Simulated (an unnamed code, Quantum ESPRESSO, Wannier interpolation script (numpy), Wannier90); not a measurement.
**Spin Hall response of honeycomb sheet of PSb**

Aim: the intrinsic spin Hall conductivity of honeycomb sheet of PSb and its change with filling.

Program: the unnamed code. Level of theory: PBE, plane waves, spinors with spin–orbit coupling; Wannier interpolation. Results are calculated unless marked as measured.

### 1. The starting structure

The cell holds 2 atoms: 1 P and 1 Sb. Its edges and angles: a = 3.504 Å, b = 3.504 Å, c = 14.400 Å, α = 90.0°, β = 90.0°, γ = 120.0°. own sheet built from covalent radii, 13 A of vacuum; start for a relaxation. Vacuum lies along c.

 

### 2. Coarse relaxation

The built sheet is only a guess, so atoms and in-plane cell are relaxed first, cheaply: no spin–orbit coupling and a coarse mesh. The height of the cell is held.

The input, input.yaml:

```yaml
crystal:
  lattice:
    - [3.503541, 0.0, 0.0]
    - [-1.751771, 3.034156, 0.0]
    - [0.0, 0.0, 14.4]
  atoms:
    - { symbol: P, position: [0.33333333, 0.66666667, 0.54861111] }
    - { symbol: Sb, position: [0.66666667, 0.33333333, 0.45138889] }
kpoints:
  mp_grid: { grid: [6, 6, 1] }
scf:
  occupations: { method: fermi_dirac, width: 0.05 }
  max_iter: 100
hamiltonian:
  xc: pbe
relax:
  adjacent_minimum: "off"
  f_tol: 0.05
  max_steps: 40
  cell: { fix: [c, alpha, beta] }
```

The run is started by

```bash
> dft run input.yaml --threads 4 --pin off --max-ram 10240MiB --backend cpu --events-out ev --progress --plain --runs-dir out
```

Numbers of over 12 decimals in the logs are rounded to 6 here.

What it wrote:

```text
Engine: dft, aarch64-unknown-linux-gnu
Pseudopotentials: kind: paw
Pseudopotential: P, paw, valence charge 5, recommended cutoff 420 eV (normal), P.paw
Pseudopotential: Sb, paw, valence charge 15, recommended cutoff 420 eV (normal), Sb.paw
Functional definition: PBE
  parameter kappa = 0.804
  parameter beta = 0.066725
  exchange = pbe_x(kappa = kappa, mu = beta*pi^2/3)
[...]
--- Relaxed structure (4 steps of the walk, 4 accepted, 1 SCFs on fresh bases) ---
  F+E_penalty+E_count = -7239.88043901 eV   max|allowed force component| = 3.358e-2 eV/Å   (the final SCF, on the basis selected at the relaxed cell)
  cell:  # Å, volume = 174.3391 Å³
    - [3.738960, 3.080725297946948e-7, 0]
    - [-1.869480, 3.238034, 0]
    - [0, 0, 14.4]
  atoms:
    - { symbol: P, position: [0.333333, 0.666667, 0.549555] }
    - { symbol: Sb, position: [0.666667, 0.333333, 0.450445] }
[key lines of the parts left out:]
SCF converged after 7 iterations
Free energy (F): -7239.880439 eV
Fermi energy:    -0.909665 eV
P = ⅓ Tr σ = 0.0365 GPa (0.365 kbar)
```

Wall time 2.2 s (4 threads of Arm Neoverse V2, shared host); peak memory 0.38 GiB; 7.4 s of CPU time.

Relaxation path:

```csv
step,energy less that of the first step (eV),largest force component (eV/Å),pressure (GPa),volume (Å³)
1,0.0000,1.5361,3.70,153.08
2,-0.2606,0.3141,0.26,168.09
3,-0.2624,0.4852,0.07,178.42
4,-0.2792,0.0344,0.02,174.34
5*,-0.2813,0.0336,0.04,174.34
```

Relaxation steps marked * repeat the geometry before them on a plane-wave basis chosen anew for their cell, so energy and pressure can jump there.

The run keeps the 6 symmetry operations that it works with, so distortions that break them were not tested.

```csv
cell as run,before,after,change
a (Å),3.504,3.739,+6.7 %
b (Å),3.504,3.739,+6.7 %
```

The atoms that moved most (Å, along periodic axes as changes of fractional coordinates times the final cell, across vacuum about the mean position):

```csv
atom,dx,dy,dz,length
P1,0.000,0.000,0.014,0.014
Sb2,0.000,0.000,-0.014,0.014
```

The relaxed structure:

```xyz
2
Lattice="3.7390 0.0000 0.0000 -1.8695 3.2380 0.0000 0.0000 0.0000 14.4000" Properties=species:S:1:pos:R:3
P     0.0000    2.1587    7.9136
Sb    1.8695    1.0793    6.4864
```

### 3. Relaxation

A finer mesh and a tighter force limit carry the relaxation on; a new start also renews the basis for the changed cell.

The input, input.yaml:

```yaml
crystal:
  lattice:
    - [3.7389601562, 3.081e-07, 0.0]
    - [-1.8694803449, 3.238034325, 0.0]
    - [0.0, 0.0, 14.4]
  atoms:
    - { symbol: P, position: [0.3333333333, 0.6666666667, 0.5495547632] }
    - { symbol: Sb, position: [0.6666666667, 0.3333333333, 0.4504452368] }
kpoints:
  mp_grid: { grid: [7, 7, 1] }
scf:
  occupations: { method: fermi_dirac, width: 0.05 }
  max_iter: 100
hamiltonian:
  xc: pbe
relax:
  adjacent_minimum: "off"
  f_tol: 0.01
  max_steps: 60
  cell: { fix: [c, alpha, beta] }
```

What it wrote:

```text
[...]
Crystal: 2 atoms, lattice volume = 174.339 Å³
Basis set: ecut = 420 eV, 3421 PW (Γ), exchange–correlation on 50×50×200 points (8 copies of the dense FFT grid, shifted against one another)
Bands: 14, of which v1, the nominal top of the filled ones, is band 10 counted from 1 (9 counted from 0)
Symmetry: 6 space group operations
[...]
k-points: 8 of 49 (time reversal used)
[...]
-0.000000      -0.000949       0.000000
        0.000000       0.000000      -0.002909
  P = ⅓ Tr σ = -0.0016 GPa (-0.016 kbar)
--- Relaxed structure (3 steps of the walk, 2 accepted, 1 SCFs on fresh bases) ---
[...]
cell:  # Å, volume = 174.1916 Å³
    - [3.737379, 3.079567330572435e-7, 0]
    - [-1.868690, 3.236665, 0]
    - [0, 0, 14.4]
  atoms:
    - { symbol: P, position: [0.333333, 0.666667, 0.549707] }
    - { symbol: Sb, position: [0.666667, 0.333333, 0.450293] }
[key lines of the parts left out:]
SCF converged after 6 iterations
Free energy (F): -7239.889444 eV
Fermi energy:    -0.875501 eV
```

Run time: 2.1 s. Hardware: 4 threads; peak memory 0.38 GiB.

Little changed from the start: no atom moved by 0.005 Å and no cell edge by 0.1 %.

### 4. SCF on spinors

A spin Hall current needs spin–orbit coupling here, so the states are spinors from the start. The run fixes the density and the energy scale for the windows of the Wannier step. A path through the zone is solved too, as a test for the model.

The input, input.yaml:

```yaml
crystal:
  lattice:
    - [3.7373786003, 3.08e-07, 0.0]
    - [-1.8686895669, 3.2366646575, 0.0]
    - [0.0, 0.0, 14.4]
  atoms:
    - { symbol: P, position: [0.3333333333, 0.6666666667, 0.5497072123] }
    - { symbol: Sb, position: [0.6666666667, 0.3333333333, 0.4502927877] }
kpoints:
  mp_grid: { grid: [7, 7, 1] }
  band_path:
    path:
      - [0.0, 0.0, 0.0]
      - [0.5, 0.0, 0.0]
      - [0.3333333333, 0.3333333333, 0.0]
      - [0.0, 0.0, 0.0]
    npoints: 15
scf:
  occupations: { method: fermi_dirac, width: 0.05 }
  n_extra_bands: 8
  max_iter: 120
hamiltonian:
  xc: pbe
magnetization:
  noncollinear: true
  spin_orbit: true
output:
  write_bands: true
  eigenvalues: true
checkpoint:
  write: ck
```

What it wrote:

```text
[...]
non-collinear run that drives no moment, with spin-orbit: no starting moment large enough to seed its density (crystal.atoms[].spin), no starting occupations that ask for one, no magnetisation constraint and no magnetic field, so the semilocal B_xc is pinned to zero
Crystal: 2 atoms, lattice volume = 174.192 Å³
Basis set: ecut = 420 eV, 3397 PW (Γ)
Bands: 28, of which v1, the nominal top of the filled ones, is band 20 counted from 1 (19 counted from 0)
Symmetry: 6 space group operations + 6 with time reversal
[...]
k-points: 8 of 49 (time reversal used)
Projection manifold: j_resolved (fully-relativistic pseudo-atomic orbitals)
[...]
SCF iter   1: F=—  HF=-7242.530211 eV  |F-HF|=—  |Δ(HF+E_count)|=         —  Δρ=1.79e-2  dr2=1.34e0  dr2_m=0.00e0 (ungated)  ethr=3.10e-3  |M|=0.00e0 ∫|m|=0.00e0 μB  |m|>n=0.0e0 m-floor=0.0e0 τ_xc=0.0e0  β_m=0.30  ⟨swp⟩=13.0  Hψ=1719  notcnv=0  defer=2
[...]
SCF iter   8: F=-7242.297644 eV  HF=-7242.297644 eV  |F-HF|=1.54e-8  |Δ(HF+E_count)|=   8.96e-8  Δρ=4.91e-6  dr2=3.08e-8  dr2_m=0.00e0 (ungated)  ethr=5.00e-10  |M|=0.00e0 ∫|m|=0.00e0 μB  |m|>n=0.0e0 m-floor=0.0e0 τ_xc=0.0e0  ⟨swp⟩=13.4  Hψ=974  notcnv=0
SCF 1 converged in 8 iterations: F = -7242.297644 eV  dr2 = 3.08e-8
[...]
NSCF: frozen V_eff on 46 k-points
SCF converged after 8 iterations
Magnetization: |M| = 0.0000 μB,  M = (+0.0000, +0.0000, +0.0000) μB
Absolute magnetization: 0.0000 μB (∫|m|)
  site 0: m = (+0.0000, +0.0000, +0.0000) μB, |m| = 0.0000 μB  (R = 1.07 Å)
  site 1: m = (+0.0000, +0.0000, +0.0000) μB, |m| = 0.0000 μB  (R = 1.07 Å)
Free energy (F): -7242.297644 eV
[...]
Internal energy: -7242.297644 eV  (E = F + TS)
E sigma→0 (E₀):  -7242.297644 eV
Fermi energy:    -0.860147 eV
[...]
--- Band table (eV; the first three rows and the last of 8) ---
  k-point 0: bands = [... 16 lower, -1.8007, -1.8007, -1.6638, -1.6638, 0.5458, 0.5458, 1.7319, 1.7319, ... 4 higher]
  k-point 1: bands = [... 16 lower, -2.2555, -2.2157, -1.9315, -1.9077, 0.8429, 0.8996, 2.0022, 2.2353, ... 4 higher]
  k-point 2: bands = [... 16 lower, -2.9518, -2.9238, -2.0343, -1.9245, 0.0031, 0.1001, 2.2386, 2.3924, ... 4 higher]
  k-point 7: bands = [... 16 lower, -3.9773, -3.8158, -2.8800, -2.7752, 0.3788, 0.5131, 2.0503, 2.2135, ... 4 higher]
```

Elapsed: 7.1 s, on 4 threads; peak memory 0.72 GiB.

The column dr2 measures how far the density is from self-consistency, as an energy; F and HF (Harris–Foulkes) agree once it is small.

This step gave:

```yaml
fermi_energy: -0.8601 eV
gap_the_smaller_of_mesh_and_path: 1.606 eV
```

The run, held to time reversal, converged; its Fermi energy lies at -0.86 eV on this program's zero.

### 5. Topological invariants

The run restarts from the converged density, follows the filled states over planes of the zone, and reads parities where the symmetry of the state allows it.

input.yaml, the sections that differ from step 4:

```yaml
kpoints:
  mp_grid: { grid: [7, 7, 1] }
checkpoint:
  read: ck
output:
  topological_invariants: true
# crystal, scf, hamiltonian, magnetization: as in step 4
```

What it wrote:

```text
[...]
Crystal: 2 atoms, lattice volume = 174.192 Å³
Basis set: ecut = 420 eV, 3397 PW (Γ)
Bands: 28, of which v1, the nominal top of the filled ones, is band 20 counted from 1 (19 counted from 0)
[... 1 set-up line left out ...]
[...]
k-points: 8 of 49 (time reversal used)
[...]
--- Topological invariants of the lowest 20 bands, as many as the electrons (of this functional, at the state reached) ---
  two sampled axes: the sheet's index is ν = 0
  bands 20 and 21 are separated throughout the plane, as estimated from the states at the SCF's k-points
  smallest direct gap kept (no minimum is searched for): 1.9276 eV, known to 3.9e-4 eV, at k = (0.0000, 0.2857, 0.0000) in reciprocal vectors
  plane       ν
  k3 = 0      0
[key lines of the parts left out:]
Converged-ψ floor refinement (derivative, response, wavefunction or occupation consumer): ⟨swp⟩=6.8  Hψ=1887  notcnv=0
SCF converged after 3 iterations
Magnetization: |M| = 0.0000 μB,  M = (+0.0000, +0.0000, +0.0000) μB
Free energy (F): -7242.297644 eV
Fermi energy:    -0.860118 eV
```

Elapsed: 7 s, on 4 threads; peak memory 0.71 GiB.

Planes of the zone:

| normal | place | result |
| --- | --- | --- |
| b3 | centre | ν = 0 |

The Z₂ index is 0: no edge states are protected by time reversal.

### 6. Overlaps and projections

Hall sums need up to millions of k-points, far too many to solve directly. Wannier functions carry the Hamiltonian from a coarse mesh to any point. States in the frozen window are kept exactly on the mesh, and the wide outer window gives the s and p orbitals states to project on.

Trial orbitals: P 3s, P 3p, Sb 5s and Sb 5p (16 spinor functions). The windows are counted from the Fermi energy of the run before: outer to 10.0 eV above it, frozen to 2.6 eV.

input.yaml, as its differences from that of step 5:

```diff
@@ -22,2 +22,10 @@
 output:
-  topological_invariants: true
+  wannier:
+    kmesh: [4, 4, 1]
+    projections:
+      - { species: P, l: s, shell: 3 }
+      - { species: P, l: p, shell: 3 }
+      - { species: Sb, l: s, shell: 5 }
+      - { species: Sb, l: p, shell: 5 }
+    seedname: w
+    disentanglement: { window: [-14.09, 9.14], frozen_window: [-14.09, 1.78] }
```

What it wrote:

```text
[...]
Crystal: 2 atoms, lattice volume = 174.192 Å³
Basis set: ecut = 420 eV, 3397 PW (Γ)
Bands: 28, of which v1, the nominal top of the filled ones, is band 20 counted from 1 (19 counted from 0)
[... 1 set-up line left out ...]
[...]
k-points: 8 of 49 (time reversal used)
Projection manifold: j_resolved (fully-relativistic pseudo-atomic orbitals)
[...]
SCF iter   3: F=-7242.297644 eV  HF=-7242.297644 eV  |F-HF|=3.80e-9  |Δ(HF+E_count)|=   5.86e-9  Δρ=2.12e-6  dr2=7.54e-9  dr2_m=0.00e0 (ungated)  ethr=8.63e-11  |M|=0.00e0 ∫|m|=0.00e0 μB  |m|>n=0.0e0 m-floor=0.0e0 τ_xc=0.0e0  ⟨swp⟩=1.0  Hψ=521  notcnv=0
SCF 1 converged in 3 iterations: F = -7242.297644 eV  dr2 = 7.54e-9
[...]
WARN: eigensolver did not converge in 4 slots of this pass, the one above among them; of largest residual over every band (k=1): 2 band(s) unlocked (lowest unlocked band 26, counted from 0; max residual 1.45e-4 eV among the unlocked bands, 1.45e-4 eV over every band); of lowest unlocked band (k=0): band 26
the Wannier pass solved 6 of the 16 points of its mesh, and has the states at the others by symmetry: states obtained by the crystal's operations at points that were solved too leave a residual of 1.31e-13 eV (read by the count's bands and the next), within 6.67e-6 eV
[...]
SCF converged after 3 iterations
Magnetization: |M| = 0.0000 μB,  M = (+0.0000, +0.0000, +0.0000) μB
Absolute magnetization: 0.0000 μB (∫|m|)
  site 0: m = (+0.0000, +0.0000, +0.0000) μB, |m| = 0.0000 μB  (R = 1.07 Å)
  site 1: m = (+0.0000, +0.0000, +0.0000) μB, |m| = 0.0000 μB  (R = 1.07 Å)
Free energy (F): -7242.297644 eV
[...]
Internal energy: -7242.297644 eV  (E = F + TS)
E sigma→0 (E₀):  -7242.297644 eV
Fermi energy:    -0.860118 eV
[...]
--- Band table (eV; the first three rows and the last of 8) ---
  k-point 0: bands = [... 16 lower, -1.8007, -1.8007, -1.6638, -1.6638, 0.5458, 0.5458, 1.7319, 1.7319, ... 4 higher]
  k-point 1: bands = [... 16 lower, -2.2555, -2.2157, -1.9315, -1.9077, 0.8430, 0.8997, 2.0023, 2.2354, ... 4 higher]
  k-point 2: bands = [... 16 lower, -2.9518, -2.9237, -2.0343, -1.9245, 0.0031, 0.1002, 2.2386, 2.3924, ... 4 higher]
  k-point 7: bands = [... 16 lower, -3.9773, -3.8158, -2.8800, -2.7752, 0.3788, 0.5131, 2.0504, 2.2136, ... 4 higher]
```

It took 9.9 s on 4 threads; peak memory 0.72 GiB.

The run warns that some states missed the solver's threshold; the test on the path below shows whether that reached the model.

The run wrote the overlaps, projections and energies for the next step.

### 7. Interpolation on dense meshes

The spin Berry curvature peaks sharply where spin–orbit coupling splits states near the Fermi energy, so the sum is repeated on finer meshes, and a temperature smooths the occupation step.

A script picks the subspace from the projections, lowers the spread by a short descent, and takes spin and orbital operators from the orthonormalised projections. Pairs of states closer than 0.02 eV are damped in the spin and orbital sums (the key broadening serves the optics alone). Meshes are rounded to multiples of the Wannier mesh, and the results are averaged over the point group, which imposes its zeros and equalities. The tops of the windows are set anew from the energies on the Wannier mesh. The cell holds 14.4 Å along the normal, vacuum included. Logs give S/cm of that cell; tables and results give the sheet's conductance, and components with a current or field along the normal have no meaning.

The input, berry.in:

```
seed = w
model = projections
fermi_energy = -0.86088
temperature = 100
threads = 4
meshes = 52 52 1  108 108 1  160 160 1
reduce_mesh = true
outer_window = -14.09 8.65
frozen_window = -14.09 2.03
subspace_iterations = 15
spread_steps = 150
start = atomic
broadening = 0.05
plane = -0.5 -0.5 -0.0  1 0 0  0 1 0
plane_points = 61
bands_file = bands.tsv
path = 0 0 0  0.5 0 -0  0.33333333 0.33333333 -0  0 0 0
check_window = 2.3
```

The run is started by

```bash
> python berry.py berry.in
```

What it wrote:

```text
Wannier interpolation of Berry-phase quantities

 bands 42, functions 16, k-points 16 (4 4 1), neighbours 8
 states in the outer window: 28 to 30; frozen: 12 to 14
 subspace: Omega_I = 22.8803 A^2 after 15 iterations; least singular value of the projections 5.47e-01; spread descent 50 steps; share on the trial orbitals 0.9852
 total spread 28.9470 A^2
   n      centre (A)                     spread (A^2)
   1    0.0000    2.2118    7.3146     1.5049
   2    0.0000    2.2118    7.3146     1.5049
   3    0.0001    2.6196    8.2821     1.4079
   4    0.0001    2.6196    8.2821     1.4079
   5   -0.0001    2.2590    7.9302     1.9734
   6   -0.0001    2.2590    7.9302     1.9734
[...]
sums are averaged over 12 operations of the point group (6 with time reversal)

 bands on the path within 2.3 eV of the Fermi level: miss against the run's own, r.m.s. 68.6 meV, largest 284 meV (467 levels)
 model ready after 0 s

 anomalous Hall conductivity at the Fermi level (S/cm)
   mesh            T = 0: yz          zx          xy    |  T: yz          zx          xy       seconds   points summed
   52   52    1          0.0         0.0         0.0  |         0.0         0.0         0.0       0.4      2704
  108  108    1          0.0         0.0         0.0  |         0.0         0.0         0.0       0.2      1200
  160  160    1          0.0         0.0         0.0  |         0.0         0.0         0.0       0.4      2464
 mesh 52 52 1: spin Hall z:xy x:yz y:zx       4.0       1.7       1.8; orbital      -2.9      17.6      40.5; Nernst   0.000   0.000   0.000
 mesh 108 108 1: spin Hall z:xy x:yz y:zx       3.9       1.6       1.7; orbital      -3.5      17.4      42.0; Nernst   0.000   0.000   0.000
 mesh 160 160 1: spin Hall z:xy x:yz y:zx       3.9       1.6       1.7; orbital      -3.5      17.4      42.0; Nernst   0.000   0.000   0.000
 largest part removed by the averaging on the shifted mesh 52 52 1 (noise of model and mesh): ahc 0, shc 0, ohc 6

 at the Fermi level, T = 100 K: states below 10.000, density of states 0.000 /eV a cell
[...]
plasma energies xx yy zz (eV):    0.000    0.000    0.000
[...]
spin Hall conductivity ((hbar/e) S/cm); rows current, columns field
   x        -0.1        0.0        0.0
             0.0        0.1        1.6
             0.0       -1.7        0.0
   y         0.0        0.1       -1.6
             0.1        0.0        0.0
             1.7        0.0        0.0
   z         0.0        3.9        0.0
            -3.9        0.0        0.0
             0.0        0.0        0.0
 orbital (atom-centred) Hall conductivity ((hbar/e) S/cm); rows current, columns field
   x       -45.6        0.0        0.0
             0.0       45.6       17.4
             0.0      -42.0        0.0
   y         0.0       45.6      -17.4
            45.6        0.0        0.0
            42.0        0.0        0.0
   z         0.0       -3.5        0.0
             3.5        0.0        0.0
             0.0        0.0        0.0
[...]
curvature map on 61 x 61 points: largest |Omega| x y z (A^2)        1.7        1.6        1.7

 done after 2 s
```

The job ended after 2.1 s (4 threads; peak memory 0.1 GiB; 4.9 s of CPU time).

The model misses the run's bands near the Fermi energy by more than 50 meV r.m.s. or 400 meV, so its sums are not taken as properties.

Read from the output:

| Quantity | Value |
| --- | --- |
| least singular value of the projections | 0.5469 |
| miss along the path near the Fermi energy, r.m.s. | 0.06855 eV |
| miss along the path near the Fermi energy, largest | 0.2835 eV |

### 8. Results

```yaml
hall_conductivities: none obtained
```

In words: No Hall value is taken from this chain: the model missed its limits, as told above.

[Logs and program files are shortened in this print: banners, set-up blocks, solver, clock and traceback lines can be left out without a mark of their own.]

[Logs are printed without paths, hosts, clocks, repeated set-up lines and the standing remarks that a program may print on its own settings, such as how far it seeks lower states.]

[Hosts, paths, dates, database ids (printed as entryN), source tags and the programs' standing remarks are cut or masked in the printed files.]

[Where a cell is said to come from a database of computed structures, the database is the Materials Project.]

[Lattice constants of own cells that a recipe calls measured were typed without a cited source.]

[This study's Quantum ESPRESSO runs used version 7.5.]
